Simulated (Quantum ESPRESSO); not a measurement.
# Strain and the band edges of CsH (invented, started as wurtzite), part 2 of 3

What does a small strain do to the gap and valleys of CsH (invented, started as wurtzite)? The cell was relaxed beforehand at this level; its volume lies 6.8 % over that of the starting entry.

Quantum ESPRESSO 7.5; DFT PBE, scalar-relativistic, plane waves, GBRV ultrasoft pseudopotentials.

So far. Step 6 (Ground state of the strained cell: uniform, -1 %): The run ends at a pressure of 0.23 GPa.

**9. Strained cell: along x, +1 %**

File bands.in:

```
 &control
  verbosity = 'high'
    calculation='bands',
    prefix='x',
    outdir='./tmp',
    pseudo_dir='./pseudo',
 /
 &system
  nbnd = 18
    ibrav=0,
    nat=4,
    ntyp=2,
    ecutwfc=40.0,
    ecutrho=240.0,
    occupations='fixed',
 /
 &electrons
  diago_full_acc = .true.
  diago_thr_init = 1.0d-9
    conv_thr=1.0d-10,
    mixing_beta=0.7,
    electron_maxstep=100,
 /
 ATOMIC_SPECIES
 Cs    132.9055  Cs.upf
 H       1.0080  H.upf
CELL_PARAMETERS angstrom
     5.394688059    0.000000000    0.000000000
    -2.697344030    4.625680104    0.000000000
     0.000000000    0.000000000    6.398868946
ATOMIC_POSITIONS crystal
 Cs     0.332527528   0.665055058  -0.062498972
 Cs     0.667472472   0.334944942   0.437501028
 H      0.332777176   0.665554353   0.437498972
 H      0.667222824   0.334445647   0.937498972
K_POINTS crystal
 7
  -0.363355744  0.363355744 -0.373527793 1
  -0.363355744  0.363355744  0.373527793 1
   0.000000000 -0.363355744 -0.373527793 1
   0.000000000 -0.363355744  0.373527793 1
  -0.363355744  0.000000000 -0.373527793 1
  -0.363355744  0.000000000  0.373527793 1
   0.333333333  0.333333333  0.500000000 1
```

Started as:

```sh
OMP_NUM_THREADS=1 mpirun -n 4 pw.x -nk 4 -in bands.in > bands.out
```

The program printed:

```text
[banner, memory and clock lines left out]
Program PWSCF v.7.5

     Atomic positions and unit cell read from directory:
     ./tmp/x.save/

     Message from routine setup:
     using ibrav=0 with symmetry is DISCOURAGED, use correct ibrav instead

     G-vector sticks info

     bravais-lattice index     =            0
     lattice parameter (alat)  =      10.1945  a.u.
     unit-cell volume          =    1077.5607 (a.u.)^3
     number of atoms/cell      =            4
     number of atomic types    =            2
     number of electrons       =        20.00
[...]
-19.3143 -19.2971  -6.4707  -6.3911  -6.1821  -6.0726  -6.0146  -5.9145
[...]
8.4950   8.5309

          k = 0.0000-0.4238-0.3149 (  4619 PWs)   bands (ev):

[...]
8.4964   8.5259

          k = 0.0000-0.4238 0.3149 (  4619 PWs)   bands (ev):

[...]
8.4964   8.5259

     [... levels at further points cut ...]
          k = 0.3333 0.5831 0.4215 (  4586 PWs)   bands (ev):

   -19.3037 -19.3037  -6.4801  -6.4801  -6.1939  -6.1939  -5.9009  -5.9009
     1.8848   1.8848   5.4909   5.4909   5.5371   5.5371   7.8603   7.8603
     7.8736   7.8736

     XML data file, pseudopotentials, collected wavefunctions
```

Run time: 6.2 s. Hardware: 4 MPI ranks of Arm Neoverse N1, shared host; peak memory 0.14 GiB; 24 s of CPU time.

From the highest filled level of the list; bands 1 to 10 are filled. Levels at the listed points:

| k1 | k2 | k3 | band 8 (eV) | band 9 (eV) | band 10 (eV) | band 11 (eV) | band 12 (eV) | band 13 (eV) |
| --- | --- | --- | --- | --- | --- | --- | --- | --- |
| -0.3634 | 0.3634 | -0.3735 | -7.799 | -0.2737 | -0.1752 | 2.945 | 3.191 | 4.859 |
| -0.3634 | 0.3634 | 0.3735 | -7.799 | -0.2737 | -0.1752 | 2.945 | 3.191 | 4.859 |
| 0 | -0.3634 | -0.3735 | -7.803 | -0.2771 | -0.1805 | 2.959 | 3.202 | 4.832 |
| 0 | -0.3634 | 0.3735 | -7.803 | -0.2771 | -0.1805 | 2.959 | 3.202 | 4.832 |
| -0.3634 | 0 | -0.3735 | -7.799 | -0.2737 | -0.1752 | 2.945 | 3.191 | 4.859 |
| -0.3634 | 0 | 0.3735 | -7.799 | -0.2737 | -0.1752 | 2.945 | 3.191 | 4.859 |
| 0.3333 | 0.3333 | 0.5 | -7.786 | 0 | 0 | 3.606 | 3.606 | 3.652 |

**10. Ground state of the strained cell: along x, -1 %**

The same strain reversed: the difference of the two runs gives the linear term.

The cell differs from the one that the last finished run ended in (a 5.395 → 5.288 Å, b 5.355 → 5.328 Å, γ 120.2 → 119.8°).

File relax.in:

```
 &control
    calculation='relax',
    prefix='x',
    outdir='./tmp',
    pseudo_dir='./pseudo',
    tprnfor=.true.,
    tstress=.true.,
    forc_conv_thr=1.5d-04,
    etot_conv_thr=1.0d-06,
    nstep=40,
 /
 &system
    ibrav=0,
    nat=4,
    ntyp=2,
    ecutwfc=40.0,
    ecutrho=240.0,
    occupations='fixed',
    nbnd=12,
 /
 &electrons
    conv_thr=1.0d-10,
    mixing_beta=0.7,
    electron_maxstep=100,
 /
 &ions
 /
ATOMIC_SPECIES
 Cs    132.9055  Cs.upf
 H       1.0080  H.upf
CELL_PARAMETERS angstrom
     5.287862553    0.000000000    0.000000000
    -2.643931277    4.625680104    0.000000000
     0.000000000    0.000000000    6.398868946
ATOMIC_POSITIONS crystal
 Cs     0.333333333   0.666666667  -0.062500000
 Cs     0.666666667   0.333333333   0.437500000
 H      0.333333333   0.666666667   0.437500000
 H      0.666666667   0.333333333   0.937500000
K_POINTS automatic
 6 6 4 0 0 0
```

Started as:

```sh
OMP_NUM_THREADS=1 mpirun -n 4 pw.x -nk 4 -in relax.in > relax.out
```

The program printed:

```text
[banner, memory and clock lines left out]
Program PWSCF v.7.5

     Message from routine setup:
     using ibrav=0 with symmetry is DISCOURAGED, use correct ibrav instead

     G-vector sticks info

     bravais-lattice index     =            0
     lattice parameter (alat)  =       9.9926  a.u.
     unit-cell volume          =    1056.2229 (a.u.)^3
     number of atoms/cell      =            4
     number of atomic types    =            2
     number of electrons       =        20.00
[...]
bfgs converged in   9 scf cycles and   8 bfgs steps
     (criteria: energy <  1.0E-06 Ry, force <  1.5E-04 Ry/Bohr)

     End of BFGS Geometry Optimization

     Final energy             =    -128.5047664237 Ry

     File ./tmp/x.bfgs deleted, as requested
Begin final coordinates

ATOMIC_POSITIONS (crystal)
[...]
H                0.3339115801        0.6678231612        0.4374989541
H                0.6660884199        0.3321768388        0.9374989541
End final coordinates

     XML data file, charge density, pseudopotentials, collected wavefunctions
[key lines of the parts left out:]
!    total energy              =    -128.50476642 Ry
convergence has been achieved in   6 iterations
```

The job ended after 2.5 min (4 MPI ranks; peak memory 0.14 GiB).

Relaxation path:

| step | energy less that of the first step (eV) | largest force (eV/Å) |
| --- | --- | --- |
| 1 | 0.0000 | 0.0121 |
| 2 | 0.0000 | 0.0118 |
| 3 | 0.0000 | 0.0113 |
| 4 | 0.0000 | 0.0106 |
| 5 | -0.0001 | 0.0097 |
| 6 | -0.0001 | 0.0082 |
| 7 | -0.0001 | 0.0060 |
| 8 | -0.0001 | 0.0028 |
| 9 | -0.0001 | 0.0003 |

The relaxed structure:

```xyz
4
Lattice="5.2879 0.0000 0.0000 -2.6439 4.6257 0.0000 0.0000 0.0000 6.3989" Properties=species:S:1:pos:R:3 pbc="T T T"
Cs    0.0000    3.0913   -0.3999
Cs    2.6439    1.5343    2.7995
H     0.0000    3.0891    2.7995
H     2.6439    1.5365    5.9989
```

First to last step the energy falls by 0.000 eV; the largest move, 0.008 Å, is that of Cs1 and 1 other atom alike.

**11. Strained cell: along x, -1 %**

Edit bands.in of step 9 so:

```diff
@@ -27,10 +27,10 @@
 CELL_PARAMETERS angstrom
-     5.394688059    0.000000000    0.000000000
-    -2.697344030    4.625680104    0.000000000
+     5.287862553    0.000000000    0.000000000
+    -2.643931277    4.625680104    0.000000000
      0.000000000    0.000000000    6.398868946
 ATOMIC_POSITIONS crystal
- Cs     0.332527528   0.665055058  -0.062498972
- Cs     0.667472472   0.334944942   0.437501028
- H      0.332777176   0.665554353   0.437498972
- H      0.667222824   0.334445647   0.937498972
+ Cs     0.334150377   0.668300754  -0.062498954
+ Cs     0.665849623   0.331699246   0.437501046
+ H      0.333911580   0.667823161   0.437498954
+ H      0.666088420   0.332176839   0.937498954
 K_POINTS crystal
```

Started as:

```sh
OMP_NUM_THREADS=1 mpirun -n 4 pw.x -nk 4 -in bands.in > bands.out
```

The program printed:

```text
[banner, memory and clock lines left out]
Program PWSCF v.7.5

     Atomic positions and unit cell read from directory:
     ./tmp/x.save/

     Message from routine setup:
     using ibrav=0 with symmetry is DISCOURAGED, use correct ibrav instead

     G-vector sticks info

     bravais-lattice index     =            0
     lattice parameter (alat)  =       9.9926  a.u.
     unit-cell volume          =    1056.2229 (a.u.)^3
     number of atoms/cell      =            4
     number of atomic types    =            2
     number of electrons       =        20.00
[...]
-19.1779 -19.1596  -6.3542  -6.2711  -6.0469  -5.9328  -5.8814  -5.7762
[...]
8.6620   8.6975

          k = 0.0000-0.4154-0.3087 (  4491 PWs)   bands (ev):

[...]
8.6804   8.6889

          k = 0.0000-0.4154 0.3087 (  4491 PWs)   bands (ev):

[...]
8.6804   8.6889

     [... levels at further points cut ...]
          k = 0.3333 0.5716 0.4132 (  4520 PWs)   bands (ev):

   -19.1666 -19.1666  -6.3641  -6.3641  -6.0624  -6.0624  -5.7593  -5.7593
     2.0009   2.0009   5.6181   5.6181   5.6629   5.6629   8.0127   8.0127
     8.0261   8.0261

     XML data file, pseudopotentials, collected wavefunctions
```

Elapsed: 6 s, on 4 MPI ranks; peak memory 0.14 GiB.

From the highest filled level of the list; bands 1 to 10 are filled. Levels at the listed points:

| k1 | k2 | k3 | band 8 (eV) | band 9 (eV) | band 10 (eV) | band 11 (eV) | band 12 (eV) | band 13 (eV) |
| --- | --- | --- | --- | --- | --- | --- | --- | --- |
| -0.3634 | 0.3634 | -0.3735 | -7.777 | -0.2818 | -0.1891 | 2.96 | 3.199 | 4.877 |
| -0.3634 | 0.3634 | 0.3735 | -7.777 | -0.2818 | -0.1891 | 2.96 | 3.199 | 4.877 |
| 0 | -0.3634 | -0.3735 | -7.773 | -0.2778 | -0.183 | 2.945 | 3.188 | 4.907 |
| 0 | -0.3634 | 0.3735 | -7.773 | -0.2778 | -0.183 | 2.945 | 3.188 | 4.907 |
| -0.3634 | 0 | -0.3735 | -7.777 | -0.2818 | -0.1891 | 2.96 | 3.199 | 4.877 |
| -0.3634 | 0 | 0.3735 | -7.777 | -0.2818 | -0.1891 | 2.96 | 3.199 | 4.877 |
| 0.3333 | 0.3333 | 0.5 | -7.76 | 0 | 0 | 3.617 | 3.617 | 3.662 |

**12. Ground state of the strained cell: along z, +1 %**

A stretch along z gives the potentials and stresses for that axis.

The cell differs from the one that the last finished run ended in (a 5.288 → 5.341 Å, b 5.328 → 5.341 Å, c 6.399 → 6.463 Å, γ 119.8 → 120.0°).

File scf.in:

```
 &control
    calculation='scf',
    prefix='x',
    outdir='./tmp',
    pseudo_dir='./pseudo',
    tprnfor=.true.,
    tstress=.true.,
 /
 &system
    ibrav=0,
    nat=4,
    ntyp=2,
    ecutwfc=40.0,
    ecutrho=240.0,
    occupations='fixed',
    nbnd=12,
 /
 &electrons
    conv_thr=1.0d-10,
    mixing_beta=0.7,
    electron_maxstep=100,
 /
ATOMIC_SPECIES
 Cs    132.9055  Cs.upf
 H       1.0080  H.upf
CELL_PARAMETERS angstrom
     5.341275306    0.000000000    0.000000000
    -2.670637653    4.625680104    0.000000000
     0.000000000    0.000000000    6.462857635
ATOMIC_POSITIONS crystal
 Cs     0.333333333   0.666666667  -0.062500000
 Cs     0.666666667   0.333333333   0.437500000
 H      0.333333333   0.666666667   0.437500000
 H      0.666666667   0.333333333   0.937500000
K_POINTS automatic
 6 6 4 0 0 0
```

Started as:

```sh
OMP_NUM_THREADS=1 mpirun -n 4 pw.x -nk 4 -in scf.in > scf.out
```

The program printed:

```text
[banner, memory and clock lines left out]
Program PWSCF v.7.5

     Message from routine setup:
     using ibrav=0 with symmetry is DISCOURAGED, use correct ibrav instead

     G-vector sticks info

     bravais-lattice index     =            0
     lattice parameter (alat)  =      10.0935  a.u.
     unit-cell volume          =    1077.5607 (a.u.)^3
     number of atoms/cell      =            4
     number of atomic types    =            2
     number of electrons       =        20.00
[...]
Total force =     0.000000     Total SCF correction =     0.000000
     SCF correction compared to forces is large: reduce conv_thr to get better values

     Computing stress (Cartesian axis) and pressure

          total   stress  (Ry/bohr**3)                   (kbar)     P=       -0.72
  -0.00000153   0.00000000   0.00000000           -0.22        0.00        0.00
   0.00000000  -0.00000153  -0.00000000            0.00       -0.22       -0.00
  -0.00000000   0.00000000  -0.00001170           -0.00        0.00       -1.72

     XML data file, charge density, pseudopotentials, collected wavefunctions
[key lines of the parts left out:]
!    total energy              =    -128.50474931 Ry
convergence has been achieved in   9 iterations
```

Elapsed: 17 s, on 4 MPI ranks; peak memory 0.14 GiB; 66 s of CPU time.

The run ends at a pressure of -0.07 GPa.

**13. Strained cell: along z, +1 %**

Edit bands.in of step 11 so:

```diff
@@ -23,3 +23,3 @@
  /
- ATOMIC_SPECIES
+ATOMIC_SPECIES
  Cs    132.9055  Cs.upf
@@ -27,10 +27,10 @@
 CELL_PARAMETERS angstrom
-     5.287862553    0.000000000    0.000000000
-    -2.643931277    4.625680104    0.000000000
-     0.000000000    0.000000000    6.398868946
+     5.341275306    0.000000000    0.000000000
+    -2.670637653    4.625680104    0.000000000
+     0.000000000    0.000000000    6.462857635
 ATOMIC_POSITIONS crystal
- Cs     0.334150377   0.668300754  -0.062498954
- Cs     0.665849623   0.331699246   0.437501046
- H      0.333911580   0.667823161   0.437498954
- H      0.666088420   0.332176839   0.937498954
+ Cs     0.333333333   0.666666667  -0.062500000
+ Cs     0.666666667   0.333333333   0.437500000
+ H      0.333333333   0.666666667   0.437500000
+ H      0.666666667   0.333333333   0.937500000
 K_POINTS crystal
```

Started as:

```sh
OMP_NUM_THREADS=1 mpirun -n 4 pw.x -nk 4 -in bands.in > bands.out
```

The program printed:

```text
[banner, memory and clock lines left out]
Program PWSCF v.7.5

     Atomic positions and unit cell read from directory:
     ./tmp/x.save/

     Message from routine setup:
     using ibrav=0 with symmetry is DISCOURAGED, use correct ibrav instead

     G-vector sticks info

     bravais-lattice index     =            0
     lattice parameter (alat)  =      10.0935  a.u.
     unit-cell volume          =    1077.5607 (a.u.)^3
     number of atoms/cell      =            4
     number of atomic types    =            2
     number of electrons       =        20.00
[...]
-19.3144 -19.2977  -6.4670  -6.3885  -6.1759  -6.0701  -6.0232  -5.9245
[...]
8.5077   8.5186

          k = 0.0000-0.4196-0.3087 (  4609 PWs)   bands (ev):

[...]
8.5077   8.5186

          k = 0.0000-0.4196 0.3087 (  4609 PWs)   bands (ev):

[...]
8.5077   8.5186

     [... levels at further points cut ...]
          k = 0.3333 0.5774 0.4132 (  4596 PWs)   bands (ev):

   -19.3040 -19.3040  -6.4755  -6.4755  -6.1921  -6.1921  -5.9100  -5.9100
     1.8761   1.8761   5.4934   5.4934   5.5255   5.5255   7.8709   7.8709
     7.8765   7.8765

     XML data file, pseudopotentials, collected wavefunctions
```

The job ended after 6 s (4 MPI ranks; peak memory 0.14 GiB; 24 s of CPU time).

From the highest filled level of the list; bands 1 to 10 are filled. Levels at the listed points:

| k1 | k2 | k3 | band 8 (eV) | band 9 (eV) | band 10 (eV) | band 11 (eV) | band 12 (eV) | band 13 (eV) |
| --- | --- | --- | --- | --- | --- | --- | --- | --- |
| -0.3634 | 0.3634 | -0.3735 | -7.801 | -0.275 | -0.177 | 2.962 | 3.196 | 4.889 |
| -0.3634 | 0.3634 | 0.3735 | -7.801 | -0.275 | -0.177 | 2.962 | 3.196 | 4.889 |
| 0 | -0.3634 | -0.3735 | -7.801 | -0.275 | -0.177 | 2.962 | 3.196 | 4.889 |
| 0 | -0.3634 | 0.3735 | -7.801 | -0.275 | -0.177 | 2.962 | 3.196 | 4.889 |
| -0.3634 | 0 | -0.3735 | -7.801 | -0.275 | -0.177 | 2.962 | 3.196 | 4.889 |
| -0.3634 | 0 | 0.3735 | -7.801 | -0.275 | -0.177 | 2.962 | 3.196 | 4.889 |
| 0.3333 | 0.3333 | 0.5 | -7.786 | 0 | 0 | 3.617 | 3.617 | 3.65 |

**14. Ground state of the strained cell: along z, -1 %**

The opposite sign, so that central differences cancel the even orders.

The cell differs from the one that the last finished run ended in (c 6.463 → 6.335 Å).

Edit scf.in of step 12 so:

```diff
@@ -28,3 +28,3 @@
     -2.670637653    4.625680104    0.000000000
-     0.000000000    0.000000000    6.462857635
+     0.000000000    0.000000000    6.334880257
 ATOMIC_POSITIONS crystal
```

Started as:

```sh
OMP_NUM_THREADS=1 mpirun -n 4 pw.x -nk 4 -in scf.in > scf.out
```

The program printed:

```text
[banner, memory and clock lines left out]
Program PWSCF v.7.5

     Message from routine setup:
     using ibrav=0 with symmetry is DISCOURAGED, use correct ibrav instead

     G-vector sticks info

     bravais-lattice index     =            0
     lattice parameter (alat)  =      10.0935  a.u.
     unit-cell volume          =    1056.2229 (a.u.)^3
     number of atoms/cell      =            4
     number of atomic types    =            2
     number of electrons       =        20.00
[...]
Total force =     0.000000     Total SCF correction =     0.000000
     SCF correction compared to forces is large: reduce conv_thr to get better values

     Computing stress (Cartesian axis) and pressure

          total   stress  (Ry/bohr**3)                   (kbar)     P=        0.87
   0.00000231  -0.00000000   0.00000000            0.34       -0.00        0.00
   0.00000000   0.00000231   0.00000000            0.00        0.34        0.00
   0.00000000   0.00000000   0.00001307            0.00        0.00        1.92

     XML data file, charge density, pseudopotentials, collected wavefunctions
[key lines of the parts left out:]
!    total energy              =    -128.50474028 Ry
convergence has been achieved in   9 iterations
```

It took 16 s on 4 MPI ranks; peak memory 0.14 GiB; 66 s of CPU time.

The run ends at a pressure of 0.09 GPa.

(Continued in part 3 of 3.)

[Launcher and loader lines and one remark on files are left out of these logs.]

[Logs are printed without paths, hosts, clocks, repeated set-up lines and the standing remarks that a program may print on its own settings, such as how far it seeks lower states.]

[Hosts, paths, dates, database ids (printed as entryN), source tags and the programs' standing remarks are cut or masked in the printed files.]
